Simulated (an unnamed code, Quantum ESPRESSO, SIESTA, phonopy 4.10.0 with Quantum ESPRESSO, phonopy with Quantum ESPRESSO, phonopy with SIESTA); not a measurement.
# GaH3 (Pm-3m): converging finite-displacement phonons

Wanted: convergence of finite-displacement phonons of GaH3 (Pm-3m).

Method: DFT PBE, scalar-relativistic, plane waves, JTH PAW pseudopotentials (first level), in Quantum ESPRESSO 7.5.

The structure was built from a prototype and need not be the compound's stable phase.

**1. The structure**

Symmetry: Pm-3m, No. 221, cubic system. Conventional cell: a = 3.919 Å, b = 3.919 Å, c = 3.919 Å, α = 90.00°, β = 90.00°, γ = 90.00°. Ga has 6 H at 1.96 Å nearest. Nearest to H lie 2 Ga at 1.96 Å. Farther neighbours are not listed.

As a file:

```cif
data_structure
_symmetry_space_group_name_H-M 'Pm-3m'
_symmetry_Int_Tables_number 221
_cell_length_a 3.9188
_cell_length_b 3.9188
_cell_length_c 3.9188
_cell_angle_alpha 90.000
_cell_angle_beta 90.000
_cell_angle_gamma 90.000
_cell_volume 60.18
loop_
_atom_site_label
_atom_site_type_symbol
_atom_site_symmetry_multiplicity
_atom_site_Wyckoff_symbol
_atom_site_fract_x
_atom_site_fract_y
_atom_site_fract_z
_atom_site_occupancy
Ga1 Ga 1 a 0.00000 0.00000 0.00000 1
H1 H 3 d 0.50000 0.00000 0.00000 1
```

**2. A first look**

A cheap run with smearing and empty bands tells whether the crystal has a gap, which sets the smearing width and the k meshes later on.

This step: DFT PBE, scalar-relativistic, plane waves, PAW; PAW set soft_1 (unnamed code).

Contents of input.yaml:

```yaml
crystal:
  lattice:
    - [3.9188, 0.0, 0.0]
    - [0.0, 3.9188, 0.0]
    - [0.0, 0.0, 3.9188]
  atoms:
    - { symbol: Ga, position: [0.0, 0.0, 0.0] }
    - { symbol: H, position: [0.5, 0.0, 0.0] }
    - { symbol: H, position: [0.0, 0.5, 0.0] }
    - { symbol: H, position: [0.0, 0.0, 0.5] }
kpoints:
  mp_grid: { grid: [6, 6, 6] }
hamiltonian:
  xc: pbe
  pseudopotentials: { kind: paw, paw: { folder: soft_1 } }
scf:
  occupations: { method: gaussian, width: 0.1 }
output:
  forces: true
  stress: true
  eigenvalues: true
```

On the command line:

```console
$ dft run input.yaml --threads 4 --pin off --max-ram 9216MiB --backend cpu --events-out ev --progress --plain --runs-dir out
```

Numbers of over 12 decimals in the logs are rounded to 6 here.

Log:

```text
Engine: dft, aarch64-unknown-linux-gnu
Pseudopotentials: kind: paw
Pseudopotential: Ga, paw, valence charge 13, recommended cutoff 420 eV (normal), soft_1/Ga.paw
Pseudopotential: H, paw, valence charge 1, recommended cutoff 420 eV (normal), soft_1/H.paw
Functional definition: PBE
  parameter kappa = 0.804
  parameter beta = 0.066725
  exchange = pbe_x(kappa = kappa, mu = beta*pi^2/3)
  correlation = pbe_c(beta = beta)
Crystal: 4 atoms, lattice volume = 60.181 Å³
Basis set: ecut = 420 eV, 1189 PW (Γ), exchange–correlation on 54×54×54 points (8 copies of the dense FFT grid, shifted against one another)
Bands: 12, of which v1, the nominal top of the filled ones, is band 8 counted from 1 (7 counted from 0)
Symmetry: 48 space group operations
Space group: Pm-3m (ITA 221), of the structure as read, at distance tolerance 3.9e-5 Å
k-points: 20 of 216
Non-local potential: Ga, projectors of the file, l = 0: 2, l = 1: 2, l = 2: 3, l = 3: 1
[...]
E_smearing   = -0.002772  (= −TS)
  E_closure    = -0.000000  (closes the sum)
  Σ components = -3828.941005   (vs F -3828.941005, Δ=0.00e0)
--- Forces (eV/Å), atoms counted from 1 ---
  atom   1  Ga    -0.00000000    -0.00000000    -0.00000000
  atom   2  H      0.00000000    -0.00000000    -0.00000000
  atom   3  H      0.00000000     0.00000000     0.00000000
  atom   4  H      0.00000000    -0.00000000     0.00000000
  max |Σ_I F_I| component: 5.71e-31 eV/Å
--- Stress (GPa, compression-positive) ---
       -9.888750      -0.000000       0.000000
       -0.000000      -9.888750       0.000000
        0.000000       0.000000      -9.888750
  P = ⅓ Tr σ = -9.8887 GPa (-98.887 kbar)
--- Band table (eV; the first three rows and the last of 20) ---
  k-point 0: bands = [... 4 lower, -14.2163, -7.8557, 0.0146, 0.0146, 3.7543, 3.7543, 3.7543, 6.4420]
  k-point 1: bands = [... 4 lower, -14.2162, -7.6563, -1.0942, 0.0606, 3.9082, 3.9082, 4.1558, 7.8360]
  k-point 2: bands = [... 4 lower, -14.2160, -7.1314, -2.8045, 0.1556, 4.2639, 4.2639, 4.8617, 8.2690]
  k-point 19: bands = [... 4 lower, -14.2309, -3.1426, -2.9440, -2.9440, -2.9440, 6.2362, 6.2362, 6.2362]
[key lines of the parts left out:]
SCF converged after 7 iterations
Free energy (F): -3828.941005 eV
Fermi energy:    -0.533202 eV
```

Elapsed: 0.48 s, on 4 threads of Arm Neoverse V1, shared host; peak memory 0.29 GiB; 1.4 s of CPU time.

Worked out from the results:

| Property | Result |
| --- | --- |
| pressure | -9.889 GPa |
| volume per atom | 15.05 Å³ |
| gap on the k-mesh | 0 eV |

No gap opens on this mesh, so smearing is kept; the start stands at -9.9 GPa.

**3. Relaxing the cell, Quantum ESPRESSO PBE**

A level has its own equilibrium cell, which is sought here; levels that aren't relaxed below take the first one's cell. Plane waves with JTH PAW potentials: the basis doesn't move with the atoms and converges with the cutoff.

This step: DFT PBE, scalar-relativistic, plane waves, JTH PAW pseudopotentials (Quantum ESPRESSO 7.5).

Contents of relax.py:

```python
import os
import numpy as np
from ase.io import read, write
from ase.calculators.espresso import Espresso, EspressoProfile
from ase.constraints import FixSymmetry
from ase.optimize import BFGS
from ase.filters import FrechetCellFilter

def calculator(label):
    return Espresso(profile=EspressoProfile(command='mpirun -n 4 pw.x -nk 4', pseudo_dir=os.path.abspath('pseudo')), directory=label,
                    pseudopotentials={'Ga': 'Ga.upf', 'H': 'H.upf'}, kpts=(12, 12, 12),
                    input_data=dict(ecutwfc=68.0, ecutrho=340.0, occupations='smearing', smearing='fd', degauss=0.00735, conv_thr=1e-10,
                                    mixing_beta=0.7, electron_maxstep=200, tprnfor=True, tstress=True, disk_io='none'))

atoms = read('POSCAR')
atoms.set_constraint(FixSymmetry(atoms, symprec=1e-3))
atoms.calc = calculator('relax')
opt = BFGS(FrechetCellFilter(atoms), trajectory='relax.traj')
if not opt.run(fmax=0.002, steps=80):
    raise RuntimeError('relaxation not converged')
print('cell', atoms.cell.cellpar().round(4), 'volume per atom', round(atoms.get_volume() / len(atoms), 4))
```

Contents of POSCAR:

```
Ga H 
 1.0000000000000000
     3.9188000000000001    0.0000000000000000    0.0000000000000000
     0.0000000000000000    3.9188000000000001    0.0000000000000000
     0.0000000000000000    0.0000000000000000    3.9188000000000001
 Ga  H  
   1   3
Direct
  0.0000000000000000  0.0000000000000000  0.0000000000000000
  0.4999999999999999  0.0000000000000000  0.0000000000000000
  0.0000000000000000  0.4999999999999999  0.0000000000000000
  0.0000000000000000  0.0000000000000000  0.4999999999999999
```

On the command line:

```console
$ python relax.py
```

Log:

```text
[clock times left out]
Step          Energy          fmax
BFGS:    0    -3827.289195        0.923653
BFGS:    1    -3827.325355        0.905325
BFGS:    2    -3827.772680        0.567148
BFGS:    3    -3827.981656        0.108928
BFGS:    4    -3827.987924        0.019155
BFGS:    5    -3827.988164        0.000492
cell [ 3.4987  3.4987  3.4987 90.     90.     90.    ] volume per atom 10.7064
```

Step by step:

```tsv
step	energy less that of the first step (eV)	volume (Å³)
1	0.0000	60.18
2	-0.0362	59.59
3	-0.4835	51.29
4	-0.6925	44.14
5	-0.6987	42.60
6	-0.6990	42.83
```

```tsv
conventional cell, symmetrised	before	after	change
a (Å)	3.919	3.499	-10.7 %
b (Å)	3.919	3.499	-10.7 %
c (Å)	3.919	3.499	-10.7 %
volume (Å³/atom)	15.05	10.71	-28.8 %
```

The relaxed structure:

```
Ga H
1.0
     3.49865    0.00000    0.00000
     0.00000    3.49865    0.00000
     0.00000    0.00000    3.49865
Ga H
1 3
Direct
  0.00000 0.00000 0.00000
  0.50000 0.00000 0.00000
  0.00000 0.50000 0.00000
  0.00000 0.00000 0.50000
```

Worked out from the results:

```yaml
volume_per_atom: 10.71 Å³
```

The cutoff is raised for this step, since the stress converges more slowly than the forces and a low one would shrink the cell.

**4. Displaced cells, Quantum ESPRESSO PBE (own cell)**

At the zone centre all cells move alike, so single atoms of the unit cell are moved, by 0.02 Å along the few directions that symmetry leaves unlike. A plane-wave run of another program serves as the yardstick of the series.

Contents of forces.py:

```python
import os
import numpy as np
from ase.io import read, write
from ase.calculators.espresso import Espresso, EspressoProfile
from glob import glob

def calculator(label):
    return Espresso(profile=EspressoProfile(command='mpirun -n 4 pw.x -nk 4', pseudo_dir=os.path.abspath('pseudo')), directory=label,
                    pseudopotentials={'Ga': 'Ga.upf', 'H': 'H.upf'}, kpts=(12, 12, 12),
                    input_data=dict(ecutwfc=50.0, ecutrho=250.0, occupations='smearing', smearing='fd', degauss=0.00735, conv_thr=1e-10,
                                    mixing_beta=0.7, electron_maxstep=200, tprnfor=True, tstress=False, disk_io='none'))

forces = []
for name in sorted(glob('POSCAR-*')):
    atoms = read(name, format='vasp')
    atoms.calc = calculator(name.replace('POSCAR', 'disp'))
    forces.append(atoms.get_forces())
    print(name, 'energy', round(atoms.get_potential_energy(), 6), 'eV  largest force', round(float(abs(forces[-1]).max()), 5), 'eV/A', flush=True)
np.save('forces.npy', np.array(forces))
```

Contents of POSCAR:

```
Ga H 
 1.0000000000000000
     3.4986538999999985    0.0000000000000000    0.0000000000000000
     0.0000000000000000    3.4986538999999985    0.0000000000000000
     0.0000000000000000    0.0000000000000000    3.4986538999999985
 Ga  H  
   1   3
Direct
  0.0000000000000000  0.0000000000000000  0.0000000000000000
  0.5000000000000000  0.0000000000000000  0.0000000000000000
  0.0000000000000000  0.5000000000000000  0.0000000000000000
  0.0000000000000000  0.0000000000000000  0.5000000000000000
```

Contents of displace.py:

```python
import phonopy
from phonopy.interface.calculator import read_crystal_structure, write_supercells_with_displacements

cell, info = read_crystal_structure('POSCAR', interface_mode='vasp')
ph = phonopy.Phonopy(cell, supercell_matrix=[1, 1, 1], primitive_matrix='P')
ph.generate_displacements(distance=0.02)
write_supercells_with_displacements('vasp', ph.supercell, ph.supercells_with_displacements)
ph.save('phonopy_disp.yaml')
print(len(ph.supercells_with_displacements), 'displaced supercells of', len(ph.supercell), 'atoms')
```

On the command line:

```console
$ python displace.py
$ python forces.py
```

Log:

```text
POSCAR-001 energy -3827.983464 eV  largest force 0.09504 eV/A
POSCAR-002 energy -3827.98325 eV  largest force 0.11731 eV/A
```

The largest force components lie between 0.095 and 0.12 eV/Å. The forces are taken at 50 Ry, well under the cutoff of the relaxation, so they carry a larger basis error.

**5. From forces to phonons, Quantum ESPRESSO PBE (own cell)**

Forces over shifts give the constants, symmetry fills in the rest, and the drift of the forces is removed so that the acoustic modes vanish at Γ.

Contents of phonons.py:

```python
import numpy as np
import phonopy

ph = phonopy.load('phonopy_disp.yaml', produce_fc=False, is_nac=False)
f = np.load('forces.npy')
ph.forces = f - f.mean(axis=1, keepdims=True)
ph.produce_force_constants()
ph.symmetrize_force_constants()
ph.run_qpoints([[0, 0, 0]])
print('THz', np.round(ph.qpoints.frequencies[0], 3))
ph.set_irreps([0, 0, 0], degeneracy_tolerance=0.05)
ph.show_irreps()
```

On the command line:

```console
$ python phonons.py
```

Log:

```text
THz [-0.     0.     0.    10.131 10.131 10.131 15.302 15.302 15.302 47.106
 47.106 47.106]

-------------------------------
  Irreducible representations
-------------------------------
q-point: [0. 0. 0.]
Point group: m-3m
Point group at q-point: m-3m

Original rotation matrices:

     1         2         3         4         5         6
 --------  --------  --------  --------  --------  --------
  1  0  0  -1  0  0   0 -1  0   0  1  0  -1  0  0   1  0  0
  0  1  0   0 -1  0   1  0  0  -1  0  0   0 -1  0   0  1  0
  0  0  1   0  0 -1   0  0  1   0  0 -1   0  0  1   0  0 -1

     7         8         9        10        11        12
 --------  --------  --------  --------  --------  --------
  0  1  0   0 -1  0   1  0  0  -1  0  0   0 -1  0   0  1  0
 -1  0  0   1  0  0   0 -1  0   0  1  0  -1  0  0   1  0  0
  0  0  1   0  0 -1   0  0 -1   0  0  1   0  0 -1   0  0  1

    13        14        15        16        17        18
 --------  --------  --------  --------  --------  --------
 -1  0  0   1  0  0   0  1  0   0 -1  0   0  0  1   0  0 -1
  0  1  0   0 -1  0   1  0  0  -1  0  0   1  0  0  -1  0  0
  0  0 -1   0  0  1   0  0 -1   0  0  1   0  1  0   0 -1  0

    19        20        21        22        23        24
 --------  --------  --------  --------  --------  --------
  0  0  1   0  0 -1   0  0  1   0  0 -1   0  0  1   0  0 -1
  0 -1  0   0  1  0  -1  0  0   1  0  0   0  1  0   0 -1  0
  1  0  0  -1  0  0   0 -1  0   0  1  0  -1  0  0   1  0  0

    25        26        27        28        29        30
 --------  --------  --------  --------  --------  --------
  0  0 -1   0  0  1   0  0 -1   0  0  1   0  0 -1   0  0  1
  1  0  0  -1  0  0   0 -1  0   0  1  0  -1  0  0   1  0  0
  0 -1  0   0  1  0  -1  0  0   1  0  0   0  1  0   0 -1  0

    31        32        33        34        35        36
 --------  --------  --------  --------  --------  --------
  0  0 -1   0  0  1   0  1  0   0 -1  0   1  0  0  -1  0  0
[...]
37        38        39        40        41        42
 --------  --------  --------  --------  --------  --------
[...]
43        44        45        46        47        48
 --------  --------  --------  --------  --------  --------
[...]
Transformation matrix:

 1.000  0.000  0.000
 0.000  1.000  0.000
 0.000  0.000  1.000

Rotation matrices after transformation matrix:

     E         i        C4        S4       C4^2       sgh
 --------  --------  --------  --------  --------  --------
[...]
C4        S4       C4^2       sgh       C2        sgd
 --------  --------  --------  --------  --------  --------
[...]
C4^2       sgh       C2        sgd       C3        S6
 --------  --------  --------  --------  --------  --------
[...]
C2        sgd       C3        S6        C4        S4
 --------  --------  --------  --------  --------  --------
[...]
C3        S6        C2        sgd       C3        S6
 --------  --------  --------  --------  --------  --------
[...]
C4        S4        C3        S6        C4        S4
 --------  --------  --------  --------  --------  --------
[...]
0  1  0   0 -1  0   0  0  1   0  0 -1   0  0  1   0  0 -1
  1  0  0  -1  0  0   1  0  0  -1  0  0   0 -1  0   0  1  0

    C3        S6        C2        sgd       C3        S6
 --------  --------  --------  --------  --------  --------
  0 -1  0   0  1  0  -1  0  0   1  0  0   0 -1  0   0  1  0
  0  0  1   0  0 -1   0  0  1   0  0 -1   0  0 -1   0  0  1
 -1  0  0   1  0  0   0  1  0   0 -1  0   1  0  0  -1  0  0

    C2        sgd       C3        S6        C4        S4
 --------  --------  --------  --------  --------  --------
 -1  0  0   1  0  0   0  1  0   0 -1  0   1  0  0  -1  0  0
  0  0 -1   0  0  1   0  0 -1   0  0  1   0  0 -1   0  0  1
  0 -1  0   0  1  0  -1  0  0   1  0  0   0  1  0   0 -1  0

Character table:

  1 (  -0.000): T1u
    ( 3,   0.0) ( 3, 180.0) ( 1,   0.0) ( 1, 180.0) ( 1, 180.0) ( 1,   0.0)
    ( 1,   0.0) ( 1, 180.0) ( 1, 180.0) ( 1,   0.0) ( 1, 180.0) ( 1,   0.0)
    ( 1, 180.0) ( 1,   0.0) ( 1, 180.0) ( 1,   0.0) ( 0,   0.0) ( 0,   0.0)
    ( 1, 180.0) ( 1,   0.0) ( 0,   0.0) ( 0,   0.0) ( 1,   0.0) ( 1, 180.0)
    ( 0,   0.0) ( 0,   0.0) ( 1, 180.0) ( 1,   0.0) ( 0,   0.0) ( 0,   0.0)
    ( 1,   0.0) ( 1, 180.0) ( 0,   0.0) ( 0,   0.0) ( 1,   0.0) ( 1, 180.0)
    ( 0,   0.0) ( 0,   0.0) ( 1, 180.0) ( 1,   0.0) ( 0,   0.0) ( 0,   0.0)
    ( 1, 180.0) ( 1,   0.0) ( 0,   0.0) ( 0,   0.0) ( 1,   0.0) ( 1, 180.0)

  4 (  10.131): T1u
    ( 3,   0.0) ( 3, 180.0) ( 1,   0.0) ( 1, 180.0) ( 1, 180.0) ( 1,   0.0)
    ( 1,   0.0) ( 1, 180.0) ( 1, 180.0) ( 1,   0.0) ( 1, 180.0) ( 1,   0.0)
    ( 1, 180.0) ( 1,   0.0) ( 1, 180.0) ( 1,   0.0) ( 0,   0.0) ( 0,   0.0)
    ( 1, 180.0) ( 1,   0.0) ( 0,   0.0) ( 0,   0.0) ( 1,   0.0) ( 1, 180.0)
    ( 0,   0.0) ( 0,   0.0) ( 1, 180.0) ( 1,   0.0) ( 0,   0.0) ( 0,   0.0)
    ( 1,   0.0) ( 1, 180.0) ( 0,   0.0) ( 0,   0.0) ( 1,   0.0) ( 1, 180.0)
    ( 0,   0.0) ( 0,   0.0) ( 1, 180.0) ( 1,   0.0) ( 0,   0.0) ( 0,   0.0)
    ( 1, 180.0) ( 1,   0.0) ( 0,   0.0) ( 0,   0.0) ( 1,   0.0) ( 1, 180.0)

  7 (  15.302): T2u
[...]
10 (  47.106): T1u
    ( 3,   0.0) ( 3, 180.0) ( 1,   0.0) ( 1, 180.0) ( 1, 180.0) ( 1,   0.0)
    ( 1,   0.0) ( 1, 180.0) ( 1, 180.0) ( 1,   0.0) ( 1, 180.0) ( 1,   0.0)
    ( 1, 180.0) ( 1,   0.0) ( 1, 180.0) ( 1,   0.0) ( 0,   0.0) ( 0,   0.0)
    ( 1, 180.0) ( 1,   0.0) ( 0,   0.0) ( 0,   0.0) ( 1,   0.0) ( 1, 180.0)
    ( 0,   0.0) ( 0,   0.0) ( 1, 180.0) ( 1,   0.0) ( 0,   0.0) ( 0,   0.0)
    ( 1,   0.0) ( 1, 180.0) ( 0,   0.0) ( 0,   0.0) ( 1,   0.0) ( 1, 180.0)
    ( 0,   0.0) ( 0,   0.0) ( 1, 180.0) ( 1,   0.0) ( 0,   0.0) ( 0,   0.0)
    ( 1, 180.0) ( 1,   0.0) ( 0,   0.0) ( 0,   0.0) ( 1,   0.0) ( 1, 180.0)
```

Numbers from this step:

- highest optical zone-centre mode (no LO-TO term): 1571 cm⁻¹
- lowest optical zone-centre mode: 337.9 cm⁻¹

No LO-TO term; unit eigenvectors of the mass-weighted matrix. Modes at Γ, with each element's share of the kinetic energy:

```tsv
mode	frequency (cm⁻¹)	symmetry	Ga %	H %
1	0.0	T1u	96	4
2	0.0	T1u	96	4
3	0.0	T1u	96	4
4	337.9	T1u	4	96
5	337.9	T1u	4	96
6	337.9	T1u	4	96
7	510.4	T2u	0	100
8	510.4	T2u	0	100
9	510.4	T2u	0	100
10	1571.3	T1u	0	100
11	1571.3	T1u	0	100
12	1571.3	T1u	0	100
```

Displacements in mode 4 (337.9 cm⁻¹), the largest set to 1:
```
Ga1  0.00 -0.02 -0.04
H2  -0.04  0.55  1.00
H3  -0.10  0.24  1.00
H4  -0.10  0.55  0.43
```

Displacements in mode 10 (1571.3 cm⁻¹), the largest set to 1:
```
Ga1 -0.01  0.00  0.00
H2   1.00  0.00  0.00
H3  -0.23  0.00  0.00
H4  -0.23  0.00  0.00
```

The lowest optical mode at Γ lies at 338 cm⁻¹.

**6. Displaced cells, k mesh 16×16×16**

Forces are sums over the zone, so the k mesh is scanned at a fixed cell. Strictly confined atomic orbitals (SZP) keep the basis small; forces then carry an error of the basis and a ripple from the real-space grid.

This step: DFT PBE, numerical atomic orbitals (SZP), PseudoDojo norm-conserving pseudopotentials converted to PSML (SIESTA 5.4.2).

Contents of forces.py:

```python
import os
import numpy as np
from ase.io import read, write
from ase.units import Rydberg
from ase.calculators.siesta import Siesta
from ase.calculators.siesta.parameters import Species
from glob import glob

def calculator(label):
    return Siesta(label='siesta', directory=label, command='mpirun -n 4 siesta < PREFIX.fdf > PREFIX.out', xc='PBE', basis_set='SZP',
                  energy_shift=0.002 * Rydberg, mesh_cutoff=800 * Rydberg, spin='non-polarized', pseudo_path=os.path.abspath('pseudo'), symlink_pseudos=True,
                  species=[Species(symbol=e, basis_set='SZP', pseudopotential=e + '.psml') for e in ['Ga', 'H']],
                  fdf_arguments={'kgrid.MonkhorstPack': ['16 0 0 0.0', '0 16 0 0.0', '0 0 16 0.0'], 'SCF.DM.Tolerance': 1e-6, 'MaxSCFIterations': 200, 'SCF.MustConverge': True,
                                 'ElectronicTemperature': '0.1 eV', 'SCF.Mixer.Weight': 0.2, 'SCF.Mixer.History': 8, 'Diag.ParallelOverK': True,
                                 'Grid.CellSampling': ['0.5 0.5 0.0', '0.5 0.0 0.5', '0.0 0.5 0.5']})

forces = []
for name in sorted(glob('POSCAR-*')):
    atoms = read(name, format='vasp')
    atoms.calc = calculator(name.replace('POSCAR', 'disp'))
    forces.append(atoms.get_forces())
    print(name, 'energy', round(atoms.get_potential_energy(), 6), 'eV  largest force', round(float(abs(forces[-1]).max()), 5), 'eV/A', flush=True)
np.save('forces.npy', np.array(forces))
```

POSCAR is that of step 4.

displace.py is that of step 4.

On the command line:

```console
$ python displace.py
$ python forces.py
```

Log:

```text
POSCAR-001 energy -2126.614047 eV  largest force 0.10756 eV/A
POSCAR-002 energy -2126.613791 eV  largest force 0.12847 eV/A
```

The largest force components lie between 0.11 and 0.13 eV/Å.

[end of part 1 of 3]

[Host names and launcher messages were left out of these logs when they were recorded.]

[Logs are printed without paths, hosts, clocks, repeated set-up lines and the standing remarks that a program may print on its own settings, such as how far it seeks lower states.]

[Hosts, paths, dates, database ids (printed as entryN), source tags and the programs' standing remarks are cut or masked in the printed files.]
